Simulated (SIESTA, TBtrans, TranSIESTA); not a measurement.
## two K(100) faces with their outer planes 3.2 Å apart: current against bias, fitted and tested on a withheld row

System: two K(100) faces with their outer planes 3.2 Å apart, 12 K in the cell. Cell as run: a = 5.280, b = 5.280, c = 32.240 Å, angles 90.0, 90.0, 90.0°, 12 atoms.

Method: PBEsol, numerical atomic orbitals (SZP), PseudoDojo norm-conserving files converted to PSML; open system by non-equilibrium Green functions (SIESTA 5.4.2, TranSIESTA 5.4.2 and TBtrans 5.4.2). The geometry stands as built, unrelaxed.

Current through one cell, both spins, from the zero-bias transmission.

Results; the value marked ? is withheld:

```csv
bias (V),current (μA)
0,0.0
0.25,21.8
0.5,43.7
0.75,?
1,87.6
1.25,109.2
1.5,129.5
```

Q: Choose a law, fit it, and give the withheld current (bias = 0.75 V).

**Law.** With a transmission fixed at zero bias and a window split evenly, the current is odd in the bias: the first term is the conductance and the next ones follow the change of the transmission across the window. In symbols, I = c1 V + c3 V³ + c5 V⁵, with current in μA.

**Fit.** Least squares on 5 rows gives c1 = 87.093, c3 = 1.259 and c5 = -0.70836.

```csv
bias (V),computed,fit,computed − fit
0.25,21.8,21.79,0.01
0.5,43.7,43.68,0.02
1,87.6,87.64,-0.04
1.25,109.2,109.16,0.04
1.5,129.5,129.51,-0.01
```

In this fit the linear term is a conductance of 1.12 G₀ (G₀ = 77.48 μS).

**Prediction.** At bias = 0.75 V the law predicts 65.68 μA. The computed value is 65.6 μA, 0.08 below the prediction (0.1 % of it). The row lies between fitted rows, so this is an interpolation. The miss is 3 times the rms residual of the fit, 0.03.

Wall times in the study that this comes from, which may hold more runs than are used here (TBtrans, transmission, PBEsol, K, 12 atoms, k-mesh 6×6×2, basis SZP, transverse mesh 10×10): 6 runs, 4.8 to 5 s each, on 4 MPI ranks of Arm Neoverse V1, shared host.

Each time is that of one step. Some steps read the files of earlier runs, which need not all be listed here.

[Logs are printed without paths, hosts, clocks, repeated set-up lines and the standing remarks that a program may print on its own settings, such as how far it seeks lower states.]

[Hosts, paths, dates, database ids (printed as entryN), source tags and the programs' standing remarks are cut or masked in the printed files.]
